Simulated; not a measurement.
Entries from a set of simulations; values are calculated unless marked as measured.

```json
{"subject": "Simulated STM of Fe monolayer on V(100), started ferromagnetic", "lattice_ang": [[4.2709, 0.0, 0.0], [0.0, 4.2709, 0.0], [0.0, 0.0, 24.4256]], "atoms": [["V", 0.0, 0.5, 0.348], ["V", 0.5, 0.0, 0.348], ["V", 0.0, 0.0, 0.4098], ["V", 0.5, 0.5, 0.4098], ["V", 0.0, 0.5, 0.4692], ["V", 0.5, 0.0, 0.4692], ["V", 0.0, 1.0, 0.5295], ["V", 0.5, 0.5, 0.5295], ["V", 0.0, 0.5, 0.593], ["V", 0.5, 0.0, 0.593], ["Fe", 0.0, 0.0, 0.6419], ["Fe", 0.5, 0.5, 0.6419]], "method": "plane-wave DFT, PBE, built-in PAW; Tersoff-Hamann images (and 3 further levels or steps)", "program": "unnamed code", "settings_of_one_run": "cutoff 420 eV, 14×14×1 k-mesh, Fermi-Dirac occupations, smearing width 0.05 eV, collinear spin, surface Fe monolayer on V(100), started ferromagnetic, biases (-0.3, -1, -2, 0.3, 1, 2) V, heights (3, 5) Å, PAW set soft 2, starting moments 0 0 0 0 0 0 0 0 0 0 3 3 μB", "cost": "6 runs, 1.8 h in all on 8 threads of Arm Neoverse N1, shared host (the runs of this entry)", "notes": "In doubt: warnings of the run leave room for a lower electronic state (in some of the runs), so energies may not be the lowest and differences between runs may mislead. The run is spin-polarised, with a total moment of 3.24 μB a cell (absolute 11.08). The program’s warnings: stability check not made and xc potential rough in thin density. The in-plane cell was held at the value typed in, not relaxed. The program flags that a lower electronic or magnetic state may exist in some of these runs, so differences between them are in doubt.", "results": {"work_function": "4.14 eV", "filled_states_sample_bias_minus_0p3_v_setpoint_the_mean_density_at_3_a": "corrugation 0.14 Å, highest over Fe", "filled_states_sample_bias_minus_0p3_v_setpoint_the_mean_density_at_5_a": "corrugation 0.026 Å, highest 1.1 Å off the nearest upper atom (Fe)", "filled_states_sample_bias_minus_1_v_setpoint_the_mean_density_at_3_a": "corrugation 0.093 Å, highest over Fe", "filled_states_sample_bias_minus_1_v_setpoint_the_mean_density_at_5_a": "corrugation 0.013 Å, highest 0.7 Å off the nearest upper atom (Fe)", "filled_states_sample_bias_minus_2_v_setpoint_the_mean_density_at_3_a": "corrugation 0.061 Å, highest over Fe", "filled_states_sample_bias_minus_2_v_setpoint_the_mean_density_at_5_a": "corrugation 0.010 Å, highest 0.8 Å off the nearest upper atom (V)", "empty_states_sample_bias_plus_0p3_v_setpoint_the_mean_density_at_3_a": "corrugation 0.10 Å, highest over Fe", "empty_states_sample_bias_plus_0p3_v_setpoint_the_mean_density_at_5_a": "corrugation 0.016 Å, highest over Fe", "empty_states_sample_bias_plus_1_v_setpoint_the_mean_density_at_3_a": "corrugation 0.18 Å, highest over Fe", "empty_states_sample_bias_plus_1_v_setpoint_the_mean_density_at_5_a": "corrugation 0.032 Å, highest over Fe", "empty_states_sample_bias_plus_2_v_setpoint_the_mean_density_at_3_a": "corrugation 0.22 Å, highest over Fe", "empty_states_sample_bias_plus_2_v_setpoint_the_mean_density_at_5_a": "corrugation 0.040 Å, highest over Fe"}}
```

[Logs are printed without paths, hosts, clocks, repeated set-up lines and the standing remarks that a program may print on its own settings, such as how far it seeks lower states.]

[Hosts, paths, dates, database ids (printed as entryN), source tags and the programs' standing remarks are cut or masked in the printed files.]
